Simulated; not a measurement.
# H-terminated Si(111) with 3 oxygen atoms in back bonds of a 2×2 cell: bands and core levels, part 2 of 4

What would XPS and angle-resolved spectra of H-terminated Si(111) with 3 oxygen atoms in back bonds of a 2×2 cell look like?

DFT, PBE, plane-wave PAW, scalar-relativistic; PAW set soft_1.

So far, gap on the k-mesh (eV): step 2 (relaxing the atoms) 1.09.

### 3. Layer-resolved bands, DOS and potential

This is the main run. States are solved along the surface zone's path and weighed by where they lie along the normal, since photoemission sees the top layers. The cell holds 4 small cells, so the bands are unfolded.

input.yaml

```yaml
crystal:
  lattice:
    - [7.6791796437, 0.0, 0.0]
    - [3.8395898218, 6.6503646517, 0.0]
    - [0.0, 0.0, 24.7837769138]
  atoms:
    - { symbol: H, position: [0.0, 0.0, 0.7426169217] }
    - { symbol: H, position: [0.488899613, 0.0222007741, 0.6824604002] }
    - { symbol: H, position: [0.0222007741, 0.488899613, 0.6824604002] }
    - { symbol: H, position: [0.488899613, 0.488899613, 0.6824604002] }
    - { symbol: Si, position: [0.0, 0.0, 0.6831533455] }
    - { symbol: O, position: [0.8884546436, 0.2230907127, 0.6580136459] }
    - { symbol: O, position: [0.8884546436, 0.8884546436, 0.6580136459] }
    - { symbol: O, position: [0.2230907127, 0.8884546436, 0.6580136459] }
    - { symbol: Si, position: [0.4943835663, 0.0112328674, 0.6220642371] }
    - { symbol: Si, position: [0.0112328674, 0.4943835663, 0.6220642371] }
    - { symbol: Si, position: [0.4943835663, 0.4943835663, 0.6220642371] }
    - { symbol: Si, position: [0.8251018621, 0.3497962758, 0.5994115712] }
    - { symbol: Si, position: [0.3333333333, 0.3333333333, 0.5876144198] }
    - { symbol: Si, position: [0.8251018621, 0.8251018621, 0.5994115712] }
    - { symbol: Si, position: [0.3497962758, 0.8251018621, 0.5994115712] }
    - { symbol: Si, position: [0.8384821404, 0.3230357192, 0.5024625907] }
    - { symbol: Si, position: [0.3333333333, 0.3333333333, 0.4948328673] }
    - { symbol: Si, position: [0.8384821404, 0.8384821404, 0.5024625907] }
    - { symbol: Si, position: [0.3230357192, 0.8384821404, 0.5024625907] }
    - { symbol: Si, position: [0.1653878972, 0.1653878972, 0.4670611941] }
    - { symbol: Si, position: [0.6692242055, 0.1653878972, 0.4670611941] }
    - { symbol: Si, position: [0.1653878972, 0.6692242055, 0.4670611941] }
    - { symbol: Si, position: [0.6666666667, 0.6666666667, 0.4726341245] }
    - { symbol: Si, position: [0.1666666667, 0.1666666667, 0.37297596] }
    - { symbol: Si, position: [0.6666666667, 0.1666666667, 0.37297596] }
    - { symbol: Si, position: [0.1666666667, 0.6666666667, 0.37297596] }
    - { symbol: Si, position: [0.6666666667, 0.6666666667, 0.37297596] }
    - { symbol: Si, position: [0.0, 0.0, 0.34135233] }
    - { symbol: Si, position: [0.5, 0.0, 0.34135233] }
    - { symbol: Si, position: [0.0, 0.5, 0.34135233] }
    - { symbol: Si, position: [0.5, 0.5, 0.34135233] }
    - { symbol: H, position: [0.0, 0.0, 0.282442826] }
    - { symbol: H, position: [0.5, 0.0, 0.282442826] }
    - { symbol: H, position: [0.0, 0.5, 0.282442826] }
    - { symbol: H, position: [0.5, 0.5, 0.282442826] }
kpoints:
  mp_grid: { grid: [3, 3, 1] }
scf:
  occupations: { method: fermi_dirac, width: 0.02 }
  n_extra_bands: 38
hamiltonian:
  xc: pbe
  pseudopotentials: { kind: paw, paw: { folder: soft_1 } }
output:
  forces: true
  write_potential: true
  volumetric_format: []
  dos:
    projected:
      site_lists:
        adsorbate: [0, 5, 6, 7, 1, 2, 3]
        layer_1: [4, 8, 9, 10]
        layer_2: [11, 12, 13, 14]
        layer_3: [15, 16, 17, 18]
        middle: [19, 20, 21, 22]
        other_layers: [23, 24, 25, 26, 27, 28, 29, 30, 31, 32, 33, 34]
    de: 0.05
    e_range: [-30, 12]
    method: { smearing: { sigma: 0.12, scheme: gaussian } }
  eigenstates:
    kpoints:
      - [0.33333333, -0.33333333, 0.0]
      - [0.25, -0.375, 0.0]
      - [0.16666667, -0.41666667, 0.0]
      - [0.08333333, -0.45833333, 0.0]
      - [0.0, 0.5, 0.0]
      - [-0.08333333, 0.45833333, 0.0]
      # [... 29 more points ...]
      - [0.25, 0.5, 0.0]
      - [0.29166667, -0.41666667, 0.0]
    e_range: [-8.0, 6.0]
    unfold:
      supercell_matrix: [[2, 0, 0], [0, 2, 0], [0, 0, 1]]
      layers:
        axis: 3
        edges: [0.121047, 0.390697, 0.390797, 0.610636, 0.610736, 0.90401]
efield:
  axis: 3
  dipole_correction: true
```

Command:

```sh
> dft run input.yaml --threads 4 --pin off --max-ram 11264MiB --backend cpu --events-out ev --progress --plain --runs-dir out
```

Numbers of over 12 decimals in the logs are rounded to 6 here.

What it wrote:

```text
[...]
Crystal: 35 atoms, lattice volume = 1265.691 Å³
Basis set: ecut = 420 eV, 24701 PW (Γ), exchange–correlation on 108×108×360 points (8 copies of the dense FFT grid, shifted against one another)
Bands: 99, of which v1, the nominal top of the filled ones, is band 61 counted from 1 (60 counted from 0)
Symmetry: 6 space group operations
[...]
k-points: 3 of 9 (time reversal used)
[...]
SCF iter   1: F=—  HF=-17098.532108 eV  |F-HF|=—  |Δ(HF+E_count)|=         —  Δρ=5.41e-2  dr2=3.54e1  ethr=3.10e-3  p=0.000 e·Å  D=4.27e-7 V/Å  ΔV_dip=-0.00 eV  dr2_dipole=2.01e-1  V_vac-E_F(+/−)=6.51/6.51 eV  ⟨swp⟩=9.0  Hψ=1847  notcnv=0  defer=54
[...]
SCF iter  11: F=-17088.407628 eV  HF=-17088.407628 eV  |F-HF|=4.70e-9  |Δ(HF+E_count)|=   2.55e-7  Δρ=1.23e-6  dr2=2.44e-8  ethr=8.20e-11  p=-0.071 e·Å  D=-1.02e-2 V/Å  ΔV_dip=0.25 eV  dr2_dipole=2.55e-11  V_vac-E_F(+/−)=4.47/4.22 eV  ⟨swp⟩=26.7  Hψ=3422  notcnv=0
SCF 1 converged in 11 iterations: F = -17088.407628 eV  dr2 = 2.44e-8
[...]
NSCF: frozen V_eff on 37 k-points
efield: sawtooth ramp at fractional position 0.9625 (kept from the solve that this one continues, or follows in the run), width 0.1000; the density the first Hamiltonian is built on has a dipole p = -0.071 e·Å; the dipole correction subtracts the counter field D = -1.02e-2 V/Å, which shifts the + side's vacuum level by +0.25 eV against the − side's; the planar-averaged density in the ramp window peaks in size at 3.8e-6 e/Å³
[...]
SCF converged after 11 iterations
Free energy (F): -17088.407628 eV
[...]
Internal energy: -17088.407628 eV  (E = F + TS)
E sigma→0 (E₀):  -17088.407628 eV
Fermi energy:    0.062455 eV
Dipole field:    D = -0.010164 V/Å  (p = -0.071092 e·Å, saw-weighted, corrected)
Work function:   Φ+ = 4.4737 eV   Φ− = 4.2218 eV
[...]
--- Forces (eV/Å), atoms counted from 1 ---
  atom   1  H      0.00000000    -0.00000000     0.00610135
  atom   2  H     -0.00000000     0.00284351    -0.00124110
  atom   3  H      0.00246255    -0.00142176    -0.00124110
  atom   4  H     -0.00246255    -0.00142176    -0.00124110
  atom   5  Si    -0.00000000    -0.00000000    -0.00086484
  atom   6  O      0.00000000    -0.00422016    -0.00862184
  atom   7  O      0.00365477     0.00211008    -0.00862184
  atom   8  O     -0.00365477     0.00211008    -0.00862184
  atom   9  Si    -0.00000000     0.00294203     0.00762579
  atom  10  Si     0.00254787    -0.00147101     0.00762579
  atom  11  Si    -0.00254787    -0.00147101     0.00762579
  atom  12  Si    -0.00000000     0.00588808     0.00228515
  atom  13  Si     0.00000000     0.00000000     0.00258428
  atom  14  Si    -0.00509923    -0.00294404     0.00228515
  atom  15  Si     0.00509923    -0.00294404     0.00228515
  atom  16  Si    -0.00000000     0.00064659     0.00145034
  atom  17  Si    -0.00000000    -0.00000000     0.00370532
  atom  18  Si    -0.00055996    -0.00032329     0.00145034
  atom  19  Si     0.00055996    -0.00032329     0.00145034
  atom  20  Si     0.00338151     0.00195232    -0.00267052
  atom  21  Si    -0.00338151     0.00195232    -0.00267052
  atom  22  Si     0.00000000    -0.00390463    -0.00267052
  atom  23  Si     0.00000000     0.00000000     0.00016949
  atom  24  Si    -0.10905540    -0.06296316    -0.29776828
  atom  25  Si     0.10905540    -0.06296316    -0.29776828
  atom  26  Si    -0.00000000     0.12592633    -0.29776828
  atom  27  Si     0.00000000    -0.00000000     0.53539048
  atom  28  Si     0.00000000     0.00000000     0.72589923
  atom  29  Si    -0.00000000     0.08851810     0.90641091
  atom  30  Si     0.07665892    -0.04425905     0.90641091
  atom  31  Si    -0.07665892    -0.04425905     0.90641091
  atom  32  H     -0.00000000     0.00000000    -0.78468706
  atom  33  H      0.00000000    -0.04390436    -0.77023199
  atom  34  H     -0.03802230     0.02195218    -0.77023199
  atom  35  H      0.03802230     0.02195218    -0.77023199
  max |Σ_I F_I| component: 1.36e-5 eV/Å
--- Band table (eV) ---
  k-point 0: bands = [... 57 lower, -0.8478, -0.7870, -0.4875, -0.4875, 0.5989, 0.6822, 0.9121, 0.9121, ... 34 higher]
  k-point 1: bands = [... 57 lower, -1.2624, -1.1853, -1.0821, -0.7955, 0.8208, 1.0648, 1.3522, 1.7707, ... 34 higher]
  k-point 2: bands = [... 57 lower, -1.7485, -1.4818, -1.3015, -1.1494, 1.3424, 1.3964, 1.6923, 2.3131, ... 34 higher]
```

The job ended after 6.7 min (4 threads of Intel Xeon at 2.50GHz (Skylake/Cascade Lake), shared host; peak memory 4.7 GiB; 24 min of CPU time).

This step gave:

```
Fermi energy                                   : 0.06245 eV
zero of energy                                 : valence-band maximum
share of occupied states in no projected shell : 0.0131 of the occupied states in the window
```

A(k,E), total over k along the path and E. Zero: valence-band maximum.

Ten even steps from '0' (0.1 eV⁻¹) to '9' (5.8 eV⁻¹), each cell a mean:
```
124555445543334456322222223432
444665567743333586543322223444
112357764475446874333333333321
011223456679998533321222233210
432223345654444432232111235344
123321112245455332233332332211
110001111111321112222233321111
000000000000000001122232200000
000000000000000000000000000000
000000000013432100000000000000
000111012456765432211111111000
110011234555346543332211100111
111122343431112333332333322111
223334433300000232234444443322
333344343110000123222111233333
455533332221112223332222234554
444432221122222112324455544444
221222111011111011221100111122
211122222222112222222111111112
111222221111111111122100001111
222111211111111111221223333222
001222111001111000112211110000
```
Columns: k along the path (Å⁻¹) from 0 to 2.58; rows upwards: E (eV) from -7.15 to 5.63.

A(k,E), top over k along the path and E. Zero: valence-band maximum.

Values in eV⁻¹, 12 rows by 16 columns, each cell a mean:
```
0.61 0.63 0.70 0.84 0.97 0.83 0.77 0.78 0.86 0.88 0.67 0.51 0.47 0.51 0.62 0.61
0.20 0.31 0.43 0.52 0.50 0.66 0.73 0.71 0.65 0.47 0.35 0.36 0.38 0.36 0.30 0.20
0.25 0.24 0.23 0.23 0.31 0.37 0.35 0.36 0.33 0.24 0.25 0.20 0.19 0.25 0.25 0.25
0.10 0.09 0.11 0.14 0.16 0.16 0.20 0.18 0.15 0.14 0.16 0.21 0.21 0.16 0.12 0.11
0.01 0.02 0.02 0.02 0.03 0.06 0.08 0.08 0.06 0.06 0.07 0.07 0.07 0.05 0.02 0.01
0.11 0.14 0.14 0.10 0.17 0.33 0.42 0.39 0.26 0.18 0.20 0.25 0.24 0.23 0.16 0.11
0.32 0.27 0.28 0.36 0.35 0.29 0.26 0.28 0.31 0.31 0.26 0.21 0.22 0.21 0.25 0.32
0.36 0.39 0.41 0.41 0.35 0.20 0.13 0.15 0.27 0.39 0.35 0.25 0.20 0.25 0.33 0.36
0.79 0.75 0.76 0.77 0.78 0.75 0.59 0.65 0.75 0.74 0.78 0.81 0.78 0.88 0.85 0.80
0.43 0.48 0.50 0.46 0.45 0.60 0.81 0.74 0.53 0.45 0.53 0.68 0.77 0.61 0.47 0.43
0.56 0.54 0.53 0.55 0.57 0.48 0.40 0.43 0.54 0.59 0.48 0.34 0.29 0.36 0.49 0.55
0.25 0.22 0.31 0.36 0.32 0.27 0.27 0.26 0.29 0.31 0.32 0.23 0.21 0.20 0.21 0.25
```
Columns: k along the path (Å⁻¹) from 0 to 2.58; rows upwards: E (eV) from -7.15 to 5.63.

A(k,E), middle over k along the path and E. Zero: valence-band maximum.

Ten even steps from '_' (0.03 eV⁻¹) to '@' (2.59 eV⁻¹), each cell a mean:
```
..::++======----====::........::==++::......::::::::::----..
======##**++==++++**--::::::::==**====------::::::::--======
....::--##@@@@##==--++--::::++####++----==========------::..
....::------++**######@@@@@@%%**======::::::::::--====--....
++==------==++++**####**********==----==::::::::::==##++++++
::--====--::..::----**##******++==------====----====--::::::
::::........::::......::==--....::----::::--======--....::::
______________________......____....::--========--..________
____________________________________________________________
____________________..--++==::..____________________________
____............::==**##@@%%**==----::::::::::..........____
..........::--==++**####++**%%##++====----::::::............
::::::::::::==++======......--==++++++==------------::::::::
----======++++======..________::------==++******++++====----
--------====------..__________..::::::::::::::::--==--------
------==--::::::::..............::::::::......::::--==------
======--::..--::..________________::::..::::::--::::::======
::::::::::--..______________________::--..________......::::
........::::..........________..........::::........__......
......--::..............................::..________........
::::::..__..::......................::....::------------::::
______::::......______........________..::::........________
```
Columns: k along the path (Å⁻¹) from 0 to 2.58; rows upwards: E (eV) from -7.15 to 5.63.

A(k,E), bottom over k along the path and E. Zero: valence-band maximum.

Values in eV⁻¹, 12 rows by 16 columns, each cell a mean:
```
0.64 0.99 1.35 1.07 1.14 0.60 0.34 0.37 0.89 1.11 0.68 0.49 0.40 0.45 0.75 0.73
0.30 0.51 0.94 1.32 1.14 1.54 1.71 1.77 1.48 0.81 0.54 0.51 0.56 0.59 0.75 0.31
0.52 0.46 0.44 0.53 0.84 1.12 0.94 0.98 0.75 0.49 0.49 0.31 0.25 0.65 0.52 0.52
0.12 0.11 0.10 0.09 0.11 0.15 0.45 0.32 0.26 0.42 0.54 0.69 0.77 0.47 0.18 0.13
0.01 0.01 0.02 0.02 0.03 0.06 0.10 0.08 0.05 0.04 0.10 0.19 0.17 0.06 0.02 0.01
0.02 0.03 0.04 0.07 0.21 0.73 1.30 1.07 0.51 0.22 0.10 0.06 0.05 0.04 0.03 0.02
0.08 0.11 0.18 0.44 0.84 0.89 0.42 0.66 0.87 0.73 0.64 0.56 0.52 0.26 0.10 0.08
0.33 0.40 0.77 0.78 0.70 0.20 0.07 0.08 0.44 0.54 0.45 0.54 0.55 0.75 0.53 0.33
1.20 1.15 0.86 0.66 0.30 0.23 0.23 0.23 0.24 0.50 0.64 0.56 0.57 0.70 1.05 1.19
0.29 0.24 0.16 0.19 0.11 0.15 0.18 0.17 0.13 0.15 0.22 0.24 0.22 0.18 0.22 0.29
0.06 0.22 0.39 0.34 0.36 0.32 0.29 0.30 0.35 0.37 0.38 0.28 0.07 0.06 0.06 0.05
0.38 0.35 0.30 0.24 0.17 0.16 0.17 0.16 0.17 0.19 0.28 0.41 0.49 0.47 0.43 0.38
```
Columns: k along the path (Å⁻¹) from 0 to 2.58; rows upwards: E (eV) from -7.15 to 5.63.

Peaks of A(k,E) at the labelled points: for each region the eleven nearest the zero at most, each over 6 % of that point's highest, less those above the energy where the solved bands run out; weight and spread sum the levels within three half widths or 0.3 eV, so near peaks share levels. Peaks of the spectral function, the first 40 of 132 rows:

| point | weight on | E (eV) | A (1/eV) | weight near the peak | rms spread of levels (eV) |
| --- | --- | --- | --- | --- | --- |
| K | total | -2.77 | 1.908 | 1.396 | 0.189 |
| K | total | -2.57 | 1.973 | 1.197 | 0.185 |
| K | total | -2.35 | 2.404 | 1.08 | 0.177 |
| K | total | -2.09 | 1.427 | 1.176 | 0.222 |
| K | total | -1.85 | 1.888 | 0.682 | 0.114 |
| K | total | -1.33 | 1.678 | 0.444 | 0.043 |
| K | total | -0.99 | 0.924 | 0.282 | 0.136 |
| K | total | -0.67 | 1.192 | 0.333 | 0.064 |
| K | total | 1.85 | 2.174 | 0.568 | 0.026 |
| K | total | 2.17 | 1.234 | 0.457 | 0.147 |
| K | total | 2.85 | 6.015 | 1.984 | 0.054 |
| K | top | -2.79 | 0.757 | 0.502 | 0.181 |
| K | top | -2.59 | 0.607 | 0.302 | 0.133 |
| K | top | -2.17 | 0.212 | 0.095 | 0.185 |
| K | top | -1.83 | 0.367 | 0.106 | 0.091 |
| K | top | -1.33 | 0.548 | 0.172 | 0.058 |
| K | top | -0.99 | 0.461 | 0.183 | 0.151 |
| K | top | -0.81 | 0.425 | 0.245 | 0.142 |
| K | top | -0.67 | 0.463 | 0.157 | 0.075 |
| K | top | 1.85 | 0.296 | 0.078 | 0.027 |
| K | top | 2.17 | 0.132 | 0.064 | 0.143 |
| K | top | 2.85 | 0.759 | 0.262 | 0.06 |
| K | middle | -2.77 | 0.882 | 0.68 | 0.192 |
| K | middle | -2.57 | 1.054 | 0.673 | 0.178 |
| K | middle | -2.35 | 1.549 | 0.666 | 0.173 |
| K | middle | -2.09 | 0.887 | 0.766 | 0.224 |
| K | middle | -1.85 | 1.187 | 0.439 | 0.113 |
| K | middle | -1.33 | 1.02 | 0.251 | 0.029 |
| K | middle | -0.99 | 0.421 | 0.092 | 0.098 |
| K | middle | -0.67 | 0.677 | 0.165 | 0.037 |
| K | middle | 1.85 | 1.636 | 0.43 | 0.025 |
| K | middle | 2.17 | 0.858 | 0.312 | 0.147 |
| K | middle | 2.85 | 3.592 | 1.18 | 0.054 |
| K | bottom | -3.79 | 2.709 | 0.867 | 0.113 |
| K | bottom | -3.39 | 1.899 | 0.607 | 0.062 |
| K | bottom | -3.05 | 0.699 | 0.35 | 0.189 |
| K | bottom | -2.57 | 0.325 | 0.222 | 0.165 |
| K | bottom | -2.35 | 0.649 | 0.248 | 0.163 |
| K | bottom | -2.09 | 0.353 | 0.278 | 0.209 |
| K | bottom | -1.87 | 0.351 | 0.137 | 0.112 |

The DOS has structure finer than the step of the table below, so its rows give means over 1 eV, whole bins alone (the curve runs from -22.6 to 5.17 eV). Peaks (eV: height): total -2.3: 22.0, -1.2: 22.2, 3.0: 24.9, 4.5: 31.7; Si 3p -2.3: 18.4, -1.2: 19.4, 3.0: 14.8, 4.5: 15.9; Si 3s -9.9: 5.87, -9.4: 8.39, -9.1: 10.7, -8.3: 8.73; O 2p -5.9: 2.83, -5.3: 4.20, -4.5: 3.86, -4.0: 7.50; H 1s -3.7: 3.22, -3.0: 2.11, -2.5: 1.76, 4.3: 1.48.

DOS against E, zero at the valence-band maximum; means over each step; values in states/eV/cell:

| E (eV) | total | Si 3p | Si 3s | O 2p | H 1s | O 2s |
| --- | --- | --- | --- | --- | --- | --- |
| -22 | 0 | 0 | 0 | 0 | 0 | 0 |
| -21 | 1.98 | 0.229 | 0.378 | 0.0323 | 0.00628 | 1.31 |
| -20 | 3.90 | 0.658 | 0.204 | 0.0223 | 0.00117 | 2.99 |
| -19 | 0.117 | 0.0199 | 0.00602 | 6.6e-4 | 3.2e-5 | 0.0900 |
| -18 | 0 | 0 | 0 | 0 | 0 | 0 |
| -17 | 0 | 0 | 0 | 0 | 0 | 0 |
| -16 | 0 | 0 | 0 | 0 | 0 | 0 |
| -15 | 0 | 0 | 0 | 0 | 0 | 0 |
| -14 | 0 | 0 | 0 | 0 | 0 | 0 |
| -13 | 0 | 0 | 0 | 0 | 0 | 0 |
| -12 | 0.0984 | 0.00386 | 0.0844 | 0.00684 | 0.00209 | 0 |
| -11 | 3.95 | 0.544 | 2.76 | 0.500 | 0.101 | 0.00775 |
| -10 | 7.17 | 1.50 | 4.64 | 0.711 | 0.218 | 0.0413 |
| -9 | 8.77 | 2.09 | 5.46 | 0.791 | 0.314 | 0.0424 |
| -8 | 6.55 | 1.85 | 3.42 | 0.707 | 0.498 | 0.0221 |
| -7 | 8.44 | 3.13 | 3.35 | 1.22 | 0.607 | 0.0456 |
| -6 | 9.70 | 4.25 | 3.18 | 1.28 | 0.794 | 0.0759 |
| -5 | 8.43 | 3.52 | 1.56 | 2.27 | 0.876 | 0.0740 |
| -4 | 16.0 | 8.45 | 1.20 | 3.93 | 2.09 | 0.0744 |
| -3 | 15.3 | 10.5 | 0.911 | 2.03 | 1.61 | 0.0266 |
| -2 | 16.6 | 14.2 | 0.753 | 0.699 | 0.732 | 0.0188 |
| -1 | 12.3 | 10.3 | 0.334 | 0.909 | 0.403 | 0.0556 |
| 0 | 2.70 | 2.33 | 0.0511 | 0.221 | 0.0148 | 0.0105 |
| 1 | 2.52 | 1.51 | 0.522 | 0.0766 | 0.0634 | 0.0271 |
| 2 | 9.72 | 5.57 | 2.16 | 0.209 | 0.315 | 0.0546 |
| 3 | 16.1 | 9.22 | 2.92 | 0.130 | 0.627 | 0.0606 |
| 4 | 21.4 | 11.9 | 2.50 | 0.104 | 1.13 | 0.0831 |

Sums over each group's atoms; a table of it gives point samples, which can step over narrow peaks. Table of DOS of the group by E, zero at the valence-band maximum; 7 of 14 lines; values in states/eV:

| E (eV) | other layers: Si 3p | adsorbate: O 2p | layer 3: Si 3p | middle: Si 3p | other layers: Si 3s | layer 2: Si 3p | layer 1: Si 3p |
| --- | --- | --- | --- | --- | --- | --- | --- |
| -22 | 0 | 0 | 0 | 0 | 0 | 0 | 0 |
| -20 | 0 | 0.00188 | 3.1e-4 | 4.3e-5 | 0 | 0.0213 | 0.0342 |
| -18 | 0 | 0 | 0 | 0 | 0 | 0 | 0 |
| -16 | 0 | 0 | 0 | 0 | 0 | 0 | 0 |
| -14 | 0 | 0 | 0 | 0 | 0 | 0 | 0 |
| -12 | 0 | 0 | 0 | 0 | 0 | 0 | 0 |
| -10 | 0.694 | 0.817 | 0.253 | 0.328 | 2.69 | 0.304 | 0.153 |
| -8 | 0.391 | 0.180 | 0.0697 | 0.0725 | 0.937 | 0.386 | 0.0212 |
| -6 | 1.84 | 1.92 | 1.03 | 0.865 | 1.68 | 0.447 | 0.971 |
| -4 | 3.58 | 6.63 | 0.894 | 0.699 | 0.142 | 1.98 | 1.80 |
| -2 | 5.65 | 0.594 | 2.66 | 3.42 | 0.223 | 1.02 | 0.975 |
| 0 | 0.762 | 0.0608 | 0.414 | 0.297 | 0.00327 | 0.0943 | 0.187 |
| 2 | 1.41 | 0.187 | 0.585 | 0.609 | 0.757 | 1.32 | 0.310 |
| 4 | 5.00 | 0.0939 | 1.48 | 2.31 | 0.807 | 1.30 | 1.16 |

(Part 2 of 4 ends here.)

[Logs are printed without paths, hosts, clocks, repeated set-up lines and the standing remarks that a program may print on its own settings, such as how far it seeks lower states.]

[Hosts, paths, dates, database ids (printed as entryN), source tags and the programs' standing remarks are cut or masked in the printed files.]

[Maps of the electrostatic potential energy from the program leave out the sawtooth potential of an applied field or a dipole correction, so their vacuum need not be flat; work functions include it.]
